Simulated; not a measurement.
# bismuthene monolayer: dipole of the cell against applied field, fitted and tested on a withheld row

System: bismuthene monolayer, 2 Bi in the cell. Cell as run: a = 4.276, b = 4.276, c = 19.749 Å, angles 90.0, 90.0, 120.0°, 2 atoms. From the study “Bismuthene monolayer in a perpendicular field”.

Method: plane-wave DFT, PBE-D3(BJ), built-in PAW; response to a field along the normal, atoms held. Semilocal functionals give gaps that are too small, and excitons are not included.

Computed values, one withheld:

```
applied field (V/Å)  dipole of the cell (e·Å)
               -0.2                   -0.0839
               -0.1                   -0.0419
                  0                    0.0000
                0.1                    0.0419
                0.2                         ?
               0.35                    0.1471
```

Q: Fit the rows given and predict the dipole of the cell at applied field = 0.2 V/Å.

**Law.** In a weak field the induced dipole is proportional to the field, so the points should lie on a straight line whose intercept is the permanent dipole. In symbols, p = c0 + c1 F, with dipole of the cell in e·Å.

**Fit.** Least squares on 5 rows: the means are 0.03 for F and 0.01264 for the value; the sums about the means are Sxx = 0.178 and Sxy = 0.074749. So c1 = Sxy/Sxx = 0.419938 and c0 = 0.01264 − c1 × 0.03 = 4.1854e-5.

| applied field (V/Å) | computed | fit | computed − fit |
| --- | --- | --- | --- |
| -0.2 | -0.0839 | -0.08395 | 0.00005 |
| -0.1 | -0.0419 | -0.04195 | 0.00005 |
| 0 | 0.0000 | 0.00004 | -0.00004 |
| 0.1 | 0.0419 | 0.04204 | -0.00014 |
| 0.35 | 0.1471 | 0.14702 | 0.00008 |

The slope, 0.42 e Å²/V, is the response of the cell; times 14.40 eV Å it is a polarisability volume α of 6.05 Å³. Over the cell's area of 15.84 Å², 4πα/A = 4.8 Å, which in a slab model is d (1 − 1/ε).

**Prediction.** At applied field = 0.2 V/Å the law predicts 0.08403 e·Å. The computed value is 0.0839 e·Å, 0.00013 below the prediction (0.2 % of it). The row lies between fitted rows, so this is an interpolation. The miss is 1.6 times the rms residual of the fit, 0.00008.

Wall times in the study that this comes from, which may hold more runs than are used here (PBE-D3(BJ), Bi, 2 atoms, k-mesh 12×12×1, cutoff 420 eV), all on 2 threads of AMD EPYC 7R43 (Zen 3), shared host:

| run | runs | wall time |
| --- | --- | --- |
| SCF, bands and DOS | 2 | 27 to 29 s each |
| SCF and bands | 4 | 16 to 18 s each |

[Logs are printed without paths, hosts, clocks, repeated set-up lines and the standing remarks that a program may print on its own settings, such as how far it seeks lower states.]

[Hosts, paths, dates, database ids (printed as entryN), source tags and the programs' standing remarks are cut or masked in the printed files.]

[Maps of the electrostatic potential energy from the program leave out the sawtooth potential of an applied field or a dipole correction, so their vacuum need not be flat; planar profiles and work functions include it.]
